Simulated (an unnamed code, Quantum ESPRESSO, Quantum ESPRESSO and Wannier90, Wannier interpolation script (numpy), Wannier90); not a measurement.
## Spin Hall response of 2H PtTe2 monolayer

How well does 2H PtTe2 monolayer turn a charge current into a spin current?

Program: Quantum ESPRESSO and Wannier90. Level of theory: PBE, plane waves, spinors with spin–orbit coupling; Wannier interpolation. Results are calculated unless marked as measured.

## 1. The structure

The cell holds 3 atoms: 1 Pt and 2 Te. Cell: a = 3.491 Å, b = 3.491 Å, c = 16.550 Å, α = 90.0°, β = 90.0°, γ = 120.0°. own sheet built from covalent radii, 13 A of vacuum; start for a relaxation. Vacuum lies along c.

 

## 2. Coarse relaxation

The built sheet is only a guess, so atoms and in-plane cell are relaxed first, cheaply: no spin–orbit coupling and a coarse mesh. The height of the cell is held.

input.yaml reads:

```yaml
crystal:
  lattice:
    - [3.49076, 0.0, 0.0]
    - [-1.74538, 3.023087, 0.0]
    - [0.0, 0.0, 16.55]
  atoms:
    - { symbol: Pt, position: [0.0, 0.0, 0.5] }
    - { symbol: Te, position: [0.33333333, 0.66666667, 0.60721453] }
    - { symbol: Te, position: [0.33333333, 0.66666667, 0.39278547] }
kpoints:
  mp_grid: { grid: [6, 6, 1] }
scf:
  occupations: { method: fermi_dirac, width: 0.05 }
  max_iter: 100
hamiltonian:
  xc: pbe
relax:
  adjacent_minimum: "off"
  f_tol: 0.05
  max_steps: 40
  cell: { fix: [c, alpha, beta] }
```

Started as:

```
$ dft run input.yaml --threads 4 --pin off --max-ram 10240MiB --backend cpu --events-out ev --progress --plain --runs-dir out
```

Numbers of over 12 decimals in the logs are rounded to 6 here.

Log:

```text
Engine: dft, aarch64-unknown-linux-gnu
Pseudopotentials: kind: paw
Pseudopotential: Pt, paw, valence charge 18, recommended cutoff 420 eV (normal), Pt.paw
Pseudopotential: Te, paw, valence charge 16, recommended cutoff 420 eV (normal), Te.paw
Functional definition: PBE
  parameter kappa = 0.804
  parameter beta = 0.066725
  exchange = pbe_x(kappa = kappa, mu = beta*pi^2/3)
[...]
F+E_penalty+E_count = -26483.13173017 eV   max|allowed force component| = 3.544e-3 eV/Å   (the final SCF, on the basis selected at the relaxed cell)
  cell:  # Å, volume = 214.4349 Å³
    - [3.867973, 4.187907296246811e-17, 0]
    - [-1.933987, 3.349763, 0]
    - [0, 0, 16.55]
  atoms:
    - { symbol: Pt, position: [3.700743442989876e-17, 3.289549685743082e-17, 0.5] }
    - { symbol: Te, position: [0.333333, 0.666667, 0.595096] }
    - { symbol: Te, position: [0.333333, 0.666667, 0.404904] }
[key lines of the parts left out:]
SCF converged after 7 iterations
Free energy (F): -26483.131730 eV
Fermi energy:    1.975456 eV
P = ⅓ Tr σ = 0.0228 GPa (0.228 kbar)
```

Wall time 6.1 s (4 threads of Arm Neoverse V2, shared host); peak memory 0.43 GiB; 21 s of CPU time.

Step by step:

| step | energy less that of the first step (eV) | largest force component (eV/Å) | pressure (GPa) | volume (Å³) |
| --- | --- | --- | --- | --- |
| 1 | 0.0000 | 0.4617 | 3.61 | 174.65 |
| 2 | -0.2327 | 0.9265 | -0.81 | 192.51 |
| 3 | -0.4606 | 0.1845 | -0.20 | 210.81 |
| 4 | -0.4648 | 0.0612 | 0.07 | 213.91 |
| 5 | -0.4653 | 0.0023 | -0.01 | 213.25 |
| 6* | -0.4737 | 0.0025 | 0.07 | 213.25 |
| 7 | -0.4741 | 0.0036 | 0.02 | 214.43 |
| 8* | -0.4742 | 0.0035 | 0.02 | 214.43 |

Relaxation steps marked * repeat the geometry before them on a plane-wave basis chosen anew for their cell, so energy and pressure can jump there.

The run keeps the 12 symmetry operations that it works with, so distortions that break them were not tested.

| cell as run | before | after | change |
| --- | --- | --- | --- |
| a (Å) | 3.491 | 3.868 | +10.8 % |
| b (Å) | 3.491 | 3.868 | +10.8 % |

The atoms that moved most (Å, along periodic axes as changes of fractional coordinates times the final cell, across vacuum about the mean position):

| atom | dx | dy | dz | length |
| --- | --- | --- | --- | --- |
| Te2 | 0.000 | 0.000 | -0.201 | 0.201 |
| Te3 | 0.000 | 0.000 | 0.201 | 0.201 |

The relaxed structure:

```
Pt Te
1.0
     3.86797    0.00000    0.00000
    -1.93399    3.34976    0.00000
     0.00000    0.00000   16.55000
Pt Te
1 2
Direct
  0.00000 0.00000 0.50000
  0.33333 0.66667 0.59510
  0.33333 0.66667 0.40490
```

## 3. Relaxation

A finer mesh and a tighter force limit finish the relaxation; a new start also renews the basis for the changed cell.

input.yaml reads:

```yaml
crystal:
  lattice:
    - [3.867973248, 0.0, 0.0]
    - [-1.933986624, 3.3497630939, 0.0]
    - [0.0, 0.0, 16.55]
  atoms:
    - { symbol: Pt, position: [0.0, 0.0, 0.5] }
    - { symbol: Te, position: [0.3333333333, 0.6666666667, 0.5950959758] }
    - { symbol: Te, position: [0.3333333333, 0.6666666667, 0.4049040242] }
kpoints:
  mp_grid: { grid: [7, 7, 1] }
scf:
  occupations: { method: fermi_dirac, width: 0.05 }
  max_iter: 100
hamiltonian:
  xc: pbe
relax:
  adjacent_minimum: "off"
  f_tol: 0.01
  max_steps: 60
  cell: { fix: [c, alpha, beta] }
```

Log:

```text
[...]
Crystal: 3 atoms, lattice volume = 214.435 Å³
Basis set: ecut = 420 eV, 4243 PW (Γ), exchange–correlation on 54×54×240 points (8 copies of the dense FFT grid, shifted against one another)
Bands: 30, of which v1, the nominal top of the filled ones, is band 25 counted from 1 (24 counted from 0)
Symmetry: 12 space group operations
[...]
k-points: 8 of 49 (time reversal used)
[...]
0.000000       0.000000       0.001707
  P = ⅓ Tr σ = 0.0115 GPa (0.115 kbar)
--- Relaxed structure (4 steps of the walk, 4 accepted, 1 SCFs on fresh bases) ---
[...]
cell:  # Å, volume = 218.0414 Å³
    - [3.900364, 0.0, 0]
    - [-1.950182, 3.377815, 0]
    - [0, 0, 16.55]
  atoms:
    - { symbol: Pt, position: [0, -2.878355989888599e-17, 0.5] }
    - { symbol: Te, position: [0.333333, 0.666667, 0.593488] }
    - { symbol: Te, position: [0.333333, 0.666667, 0.406512] }
[key lines of the parts left out:]
SCF converged after 6 iterations
Free energy (F): -26483.137881 eV
Fermi energy:    1.951902 eV
```

The job ended after 4.1 s (4 threads; peak memory 0.44 GiB; 15 s of CPU time).

Step by step:

| step | energy less that of the first step (eV) | largest force component (eV/Å) | pressure (GPa) | volume (Å³) |
| --- | --- | --- | --- | --- |
| 1 | 0.0000 | 0.1075 | 0.01 | 214.43 |
| 2 | -0.0004 | 0.2209 | 0.39 | 217.89 |
| 3 | -0.0044 | 0.0082 | 0.06 | 217.48 |
| 4 | -0.0045 | 0.0009 | 0.01 | 218.04 |
| 5* | -0.0048 | 0.0009 | 0.01 | 218.04 |

Relaxation steps marked * repeat the geometry before them on a plane-wave basis chosen anew for their cell, so energy and pressure can jump there.

Forces are held to the 12 operations that the run works with; a distortion that breaks them can't arise in this run.

| cell as run | before | after | change |
| --- | --- | --- | --- |
| a (Å) | 3.868 | 3.900 | +0.8 % |
| b (Å) | 3.868 | 3.900 | +0.8 % |

The atoms that moved most (Å, along periodic axes as changes of fractional coordinates times the final cell, across vacuum about the mean position):

| atom | dx | dy | dz | length |
| --- | --- | --- | --- | --- |
| Te2 | 0.000 | 0.000 | -0.027 | 0.027 |
| Te3 | 0.000 | 0.000 | 0.027 | 0.027 |

Final coordinates:

```xyz
3
Lattice="3.9004 0.0000 0.0000 -1.9502 3.3778 0.0000 0.0000 0.0000 16.5500" Properties=species:S:1:pos:R:3
Pt    0.0000    0.0000    8.2750
Te    0.0000    2.2519    9.8222
Te    0.0000    2.2519    6.7278
```

The relaxations use PAW potentials, the runs below norm-conserving ones.

## 4. Self-consistent run

A spin Hall current needs spin–orbit coupling here, so the states are spinors from the start. The run fixes the density and the energy scale for the windows of the Wannier step.

scf.in reads:

```
&control
  calculation = 'scf', prefix = 'w', outdir = './tmp', pseudo_dir = './pseudo'
/
&system
  ibrav = 0, nat = 3, ntyp = 2
  ecutwfc = 71
  occupations = 'smearing', smearing = 'fd', degauss = 0.003675
  nbnd = 59
  noncolin = .true., lspinorb = .true.
/
&electrons
  conv_thr = 1e-09, mixing_beta = 0.4, mixing_mode = 'plain', electron_maxstep = 100
/
CELL_PARAMETERS angstrom
 3.90036429 0.00000000 0.00000000
 -1.95018214 3.37781456 0.00000000
 0.00000000 0.00000000 16.55000000
ATOMIC_SPECIES
 Pt 1.0 Pt.upf
 Te 1.0 Te.upf
ATOMIC_POSITIONS crystal
 Pt -0.00000000 -0.00000000 0.50000000
 Te 0.33333333 0.66666667 0.59348763
 Te 0.33333333 0.66666667 0.40651237
K_POINTS automatic
 6 6 1 0 0 0
```

Started as:

```
$ OMP_NUM_THREADS=1 mpirun -n 4 pw.x -nk 4 -in scf.in > scf.out
```

Log:

```text
[excerpt: banner, timings and solver notes left out]
Program PWSCF v.7.5 starts
     bravais-lattice index     =            0
     lattice parameter (alat)  =       7.3706  a.u.
     unit-cell volume          =    1471.4163 (a.u.)^3
     number of atoms/cell      =            3
     number of atomic types    =            2
     number of electrons       =        50.00
     number of Kohn-Sham states=           59
     kinetic-energy cutoff     =      71.0000  Ry
     charge density cutoff     =     284.0000  Ry
     scf convergence threshold =      1.0E-09
     mixing beta               =       0.4000
     number of iterations used =            8  plain     mixing
     Exchange-correlation= PBE
                           (   1   4   3   4   0   0   0)
     Non magnetic calculation with spin-orbit
     celldm(1)=   7.370620  celldm(2)=   0.000000  celldm(3)=   0.000000
     celldm(4)=   0.000000  celldm(5)=   0.000000  celldm(6)=   0.000000
     crystal axes: (cart. coord. in units of alat)
               a(1) = (   1.000000   0.000000   0.000000 )
               a(2) = (  -0.500000   0.866025   0.000000 )
               a(3) = (   0.000000   0.000000   4.243193 )
     reciprocal axes: (cart. coord. in units 2 pi/alat)
               b(1) = (  1.000000  0.577350 -0.000000 )
               b(2) = (  0.000000  1.154701  0.000000 )
               b(3) = (  0.000000 -0.000000  0.235672 )
     PseudoPot. # 1 for Pt read from file:
     ./pseudo/Pt.upf
     Pseudo is Norm-conserving + core correction, Zval = 18.0
     Generated using ONCVPSP code by D. R. Hamann
     PseudoPot. # 2 for Te read from file:
     ./pseudo/Te.upf
     Pseudo is Norm-conserving + core correction, Zval = 16.0
     Generated using ONCVPSP code by D. R. Hamann
     atomic species   valence    mass     pseudopotential
     Pt               18.00     1.00000     Pt( 1.00)
     Te               16.00     1.00000     Te( 1.00)
     12 Sym. Ops. (no inversion) found
   Cartesian axes
     site n.     atom                  positions (alat units)
         1        Pt     tau(   1) = (   0.0000000   0.0000000   2.1215967  )
         2        Te     tau(   2) = (  -0.0000000   0.5773503   2.5182828  )
         3        Te     tau(   3) = (  -0.0000000   0.5773503   1.7249106  )
     number of k points=     7  Fermi-Dirac smearing, width (Ry)=  0.0037
                       cart. coord. in units 2pi/alat
        k(    1) = (   0.0000000   0.0000000   0.0000000), wk =   0.0277778
[... cut ...]
    -3.7245  -3.6766  -3.2267  -3.1477  -2.8895  -2.8285  -2.5268  -2.4686
    -1.9531  -1.9387  -1.2909  -1.0768   0.2786   0.3398   0.6395   0.8105
     1.0676   1.2172   1.9636   2.1843   3.1092   3.2023   5.7880   5.8924
     6.3934   6.4499   7.0123
          k = 0.1667 0.4811 0.0000 ( 14877 PWs)   bands (ev):
   -96.6487 -96.6487 -61.9449 -61.9449 -47.0902 -47.0901 -46.9222 -46.9221
   -36.4146 -36.4139 -36.4045 -36.4035 -36.4032 -36.4023 -36.4018 -36.4016
   -34.9564 -34.9559 -34.9482 -34.9475 -34.9378 -34.9377 -34.9357 -34.9357
   -34.9344 -34.9339 -34.9312 -34.9308 -10.3200 -10.2773  -9.0097  -8.9942
    -4.1804  -4.0873  -3.4206  -3.3291  -2.9471  -2.7065  -2.3799  -2.3617
    -1.7675  -1.6904  -1.6323  -1.1527  -0.6859  -0.6782  -0.3829  -0.2591
     0.5061   0.9013   2.4280   2.4685   3.2715   3.3273   4.8123   4.9664
     7.0051   7.2749   7.6950
          k = 0.3333 0.5774 0.0000 ( 14868 PWs)   bands (ev):
   -96.6487 -96.6487 -61.9450 -61.9449 -47.0903 -47.0902 -46.9229 -46.9226
   -36.4146 -36.4136 -36.4047 -36.4034 -36.4027 -36.4019 -36.4018 -36.4014
   -34.9563 -34.9556 -34.9484 -34.9474 -34.9374 -34.9371 -34.9357 -34.9356
   -34.9342 -34.9334 -34.9312 -34.9306 -10.1473 -10.0772  -8.9175  -8.8928
    -4.0665  -3.8501  -3.6358  -3.6188  -2.7275  -2.6497  -2.4812  -2.4588
    -2.0165  -1.9540  -1.5232  -1.1461  -1.1116  -0.8411  -0.7619  -0.7524
     0.4425   1.1051   2.0500   2.1020   3.3395   3.5014   5.2627   5.4395
     5.7166   5.9687   8.4580
     the Fermi energy is     2.0342 ev
!    total energy              =    -680.87937964 Ry
     estimated scf accuracy    <          3.3E-10 Ry
     smearing contrib. (-TS)   =      -0.00131482 Ry
     internal energy E=F+TS    =    -680.87806482 Ry
     The total energy is F=E-TS. E is the sum of the following terms:
     one-electron contribution =   -2084.19746342 Ry
     hartree contribution      =    1042.06780234 Ry
     xc contribution           =    -146.10697982 Ry
     ewald contribution        =     507.35857608 Ry
     convergence has been achieved in  10 iterations
     XML data file, charge density, pseudopotentials, collected wavefunctions
     Called by init_run:
     Called by electrons:
     Called by c_bands:
     Called by *egterg:
     Called by h_psi:
     General routines
     Parallel routines
=------------------------------------------------------------------------------=
   JOB DONE.
=------------------------------------------------------------------------------=
=------------------------------------------------------------------------------=
   JOB DONE.
=------------------------------------------------------------------------------=
```

Read from the output:

* Fermi energy: 2.034 eV

The run, held to time reversal, converged; its Fermi energy lies at 2.03 eV on this program's zero.

## 5. States along a path

A path that lies mostly off the mesh serves as the test of the interpolation.

bands.in reads:

```
&control
  calculation = 'bands', prefix = 'w', outdir = './tmp', pseudo_dir = './pseudo', verbosity = 'low'
/
&system
  ibrav = 0, nat = 3, ntyp = 2
  ecutwfc = 71
  occupations = 'smearing', smearing = 'fd', degauss = 0.003675
  nbnd = 59
  noncolin = .true., lspinorb = .true.
/
&electrons
  conv_thr = 1e-09, mixing_beta = 0.4, mixing_mode = 'plain', electron_maxstep = 100, diago_full_acc = .true.
/
CELL_PARAMETERS angstrom
 3.90036429 0.00000000 0.00000000
 -1.95018214 3.37781456 0.00000000
 0.00000000 0.00000000 16.55000000
ATOMIC_SPECIES
 Pt 1.0 Pt.upf
 Te 1.0 Te.upf
ATOMIC_POSITIONS crystal
 Pt -0.00000000 -0.00000000 0.50000000
 Te 0.33333333 0.66666667 0.59348763
 Te 0.33333333 0.66666667 0.40651237
K_POINTS crystal_b
4
 0.00000000 0.00000000 0.00000000 10
 0.50000000 0.00000000 0.00000000 10
 0.33333333 0.33333333 0.00000000 10
 0.00000000 0.00000000 0.00000000 10
```

Started as:

```
$ OMP_NUM_THREADS=1 mpirun -n 4 pw.x -nk 4 -in bands.in > bands.out
```

Log:

```text
[excerpt: banner, timings and solver notes left out]
[banner, memory and clock lines left out]
     bravais-lattice index     =            0
     lattice parameter (alat)  =       7.3706  a.u.
     unit-cell volume          =    1471.4163 (a.u.)^3
     number of atoms/cell      =            3
     number of atomic types    =            2
     number of electrons       =        50.00
     number of Kohn-Sham states=           59
     kinetic-energy cutoff     =      71.0000  Ry
     charge density cutoff     =     284.0000  Ry
     Exchange-correlation= PBE
[...]
-36.4152 -36.4152 -36.4057 -36.4057 -36.4044 -36.4044 -36.4025 -36.4025
   -34.9579 -34.9579 -34.9469 -34.9469 -34.9390 -34.9390 -34.9383 -34.9383
   -34.9365 -34.9365 -34.9332 -34.9332 -11.4862 -11.4862  -9.6295  -9.6295
    -3.9369  -3.9369  -3.0689  -3.0689  -2.5195  -2.5195  -2.4288  -2.4288
    -1.7181  -1.7181  -0.4833  -0.4833   0.7188   0.7188   2.5557   2.5557
     2.8102   2.8102   3.0340   3.0340   3.3548   3.3548   4.5668   4.5668
     5.5921   5.5921   6.0193
     XML data file, pseudopotentials, collected wavefunctions
```

## 6. States on the Wannier mesh

This interface needs every point of a uniform mesh, without symmetry, and many empty states for the outer window.

nscf.in reads:

```
&control
  calculation = 'nscf', prefix = 'w', outdir = './tmp', pseudo_dir = './pseudo', verbosity = 'low'
/
&system
  ibrav = 0, nat = 3, ntyp = 2
  ecutwfc = 71
  occupations = 'smearing', smearing = 'fd', degauss = 0.003675
  nbnd = 122
  noncolin = .true., lspinorb = .true.
  nosym = .true., noinv = .true.
/
&electrons
  conv_thr = 1e-09, mixing_beta = 0.4, mixing_mode = 'plain', electron_maxstep = 100, diago_full_acc = .true.
/
CELL_PARAMETERS angstrom
 3.90036429 0.00000000 0.00000000
 -1.95018214 3.37781456 0.00000000
 0.00000000 0.00000000 16.55000000
ATOMIC_SPECIES
 Pt 1.0 Pt.upf
 Te 1.0 Te.upf
ATOMIC_POSITIONS crystal
 Pt -0.00000000 -0.00000000 0.50000000
 Te 0.33333333 0.66666667 0.59348763
 Te 0.33333333 0.66666667 0.40651237
K_POINTS crystal
16
 0.0000000000 0.0000000000 0.0000000000 0.06250000
 0.0000000000 0.2500000000 0.0000000000 0.06250000
 0.0000000000 0.5000000000 0.0000000000 0.06250000
 ... (the rest of the uniform mesh)
```

Started as:

```
$ OMP_NUM_THREADS=1 mpirun -n 4 pw.x -nk 4 -in nscf.in > nscf.out
```

Log:

```text
[excerpt: banner, timings and solver notes left out]
[banner, memory and clock lines left out]
     bravais-lattice index     =            0
     lattice parameter (alat)  =       7.3706  a.u.
     unit-cell volume          =    1471.4163 (a.u.)^3
     number of atoms/cell      =            3
     number of atomic types    =            2
     number of electrons       =        50.00
     number of Kohn-Sham states=          122
     kinetic-energy cutoff     =      71.0000  Ry
     charge density cutoff     =     284.0000  Ry
[...]
13.1483  13.1508  13.2614  13.2698  14.6759  14.8611  15.1296  15.1462
    15.3099  15.5348  15.9626  16.0588  16.1692  16.2624  16.3665  16.3842
    16.5716  16.5998  16.7022  16.7133  17.1640  17.1821  17.4099  17.4151
    17.8011  17.9667  18.6258  18.6485  19.2432  19.2896  19.5730  19.5836
    19.7049  19.7231
     the Fermi energy is     2.1369 ev
     (compare with:     2.0342 eV, computed in scf)
     XML data file, pseudopotentials, collected wavefunctions
```

## 7. The interface to Wannier90

Overlaps between neighbouring points give spreads and the position operator; the spin matrices serve the spin current.

pw2wan.in reads:

```
&inputpp
  outdir = './tmp', prefix = 'w', seedname = 'w'
  write_mmn = .true., write_amn = .true., write_spn = .true., spn_formatted = .true.
/
```

Started as:

```
$ OMP_NUM_THREADS=1 mpirun -n 4 pw2wannier90.x -in pw2wan.in > pw2wannier90.out
```

Log:

```text
[excerpt: banner, timings and solver notes left out]
[banner, memory and clock lines left out]
     Reading nscf_save data
     ./tmp/w.save/
     IMPORTANT: XC functional enforced from input :
     Exchange-correlation= PBE
                           (   1   4   3   4   0   0   0)
     Any further DFT definition will be discarded
     Please, verify this is what you really want
     Reading collected, re-writing distributed wavefunctions
      Spin CASE ( non-collinear )
  Wannier mode is: standalone
  -----------------
  *** Reading nnkp
  -----------------
[...]
0.000000    0.000000    2.121597  2  1  1    1.000000
[... cut ...]
  *** Compute  A projections
  Number of local k points =       16
  AMN calculated
  ---------------
  *** Compute  M
  ---------------
  Number of local k points =       16
  MMN calculated
  ------------------
  *** Compute  Spin
  ------------------
  Number of local k points =       16
  SPIN calculated
  *** Orbital terms are not computed
  *** SHC terms are not computed
  ----------------
  *** Write bands
  ----------------
  *** Plot info is not printed
  *** Parity info is not printed
  ------------
  *** Stop pp
  ------------
     Internal routines:
     Internal routines:
```

(Continued in part 2 of 3.)

[Logs and program files are shortened in this print: banners, set-up blocks, solver, clock and traceback lines can be left out without a mark of their own.]

[Logs are printed without paths, hosts, clocks, repeated set-up lines and the standing remarks that a program may print on its own settings, such as how far it seeks lower states.]

[Hosts, paths, dates, database ids (printed as entryN), source tags and the programs' standing remarks are cut or masked in the printed files.]

[Where a cell is said to come from a database of computed structures, the database is the Materials Project.]

[Lattice constants of own cells that a recipe calls measured were typed without a cited source.]
